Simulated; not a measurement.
## F-AlN-H chair under Sc2CCl2 MXene, AA: dipole of the cell against applied field, fitted and tested on a withheld row

System: F-AlN-H chair under Sc2CCl2 MXene, AA, 1 H, 1 N, 1 Al, 1 F, 2 Cl, 2 Sc and 1 C in the cell. Cell as run: a = 3.324, b = 3.324, c = 30.300 Å, angles 90.0, 90.0, 120.0°, 9 atoms. From the study “Stack of F-AlN-H chair under Sc2CCl2 MXene, unshifted in a perpendicular field”.

Method: plane-wave DFT, PBE-D3(BJ), built-in PAW; response to a field along the normal, atoms held. The program's warnings: vacuum below Fermi, vacuum density over bound and xc potential rough in thin density. There is no gap over 0.03 eV, with or without the field. The main runs have no spin polarisation; a magnetic state could lie lower and would change these results.

Computed values, one withheld:

```csv
applied field (V/Å),dipole of the cell (e·Å)
-0.05,-0.2570
0,?
0.05,-0.1762
0.1,-0.1347
0.2,-0.0477
0.3,0.0439
```

Fit the rows given and predict the dipole of the cell at applied field = 0 V/Å.

**Law.** In a weak field the induced dipole is proportional to the field, so the points should lie on a straight line whose intercept is the permanent dipole. In symbols, p = c0 + c1 F, with dipole of the cell in e·Å.

**Fit.** Least squares on 5 rows: the means are 0.12 for F and -0.11434 for the value; the sums about the means are Sxx = 0.073 and Sxy = 0.062804. So c1 = Sxy/Sxx = 0.860329 and c0 = -0.11434 − c1 × 0.12 = -0.217579.

```csv
applied field (V/Å),computed,fit,computed − fit
-0.05,-0.2570,-0.26060,0.00360
0.05,-0.1762,-0.17456,-0.00164
0.1,-0.1347,-0.13155,-0.00315
0.2,-0.0477,-0.04551,-0.00219
0.3,0.0439,0.04052,0.00338
```

The slope, 0.86 e Å²/V, is the response of the cell; times 14.40 eV Å it is a polarisability volume α of 12.4 Å³. Over the cell's area of 9.57 Å², 4πα/A = 16.3 Å, which in a slab model is d (1 − 1/ε).

**Prediction.** At applied field = 0 V/Å the law predicts -0.21758 e·Å. The computed value is -0.2170 e·Å, 0.00058 above the prediction (0.3 % of it). The row lies between fitted rows, so this is an interpolation. The miss is smaller than the rms residual of the fit, 0.00289.

Measured cost of this study's runs, whether or not they are used above (PBE-D3(BJ), Sc2AlHCNCl2F, 9 atoms, k-mesh 18×18×1, cutoff 420 eV), all on 2 threads of Arm Neoverse V1, shared host:

| run | runs | wall time |
| --- | --- | --- |
| SCF, bands and DOS | 2 | 90 s to 1.7 min each |
| SCF and bands | 4 | 55 to 61 s each |

[Logs are printed without paths, hosts, clocks, repeated set-up lines and the standing remarks that a program may print on its own settings, such as how far it seeks lower states.]

[Hosts, paths, dates, database ids (printed as entryN), source tags and the programs' standing remarks are cut or masked in the printed files.]

[Maps of the electrostatic potential energy from the program leave out the sawtooth potential of an applied field or a dipole correction, so their vacuum need not be flat; planar profiles and work functions include it.]
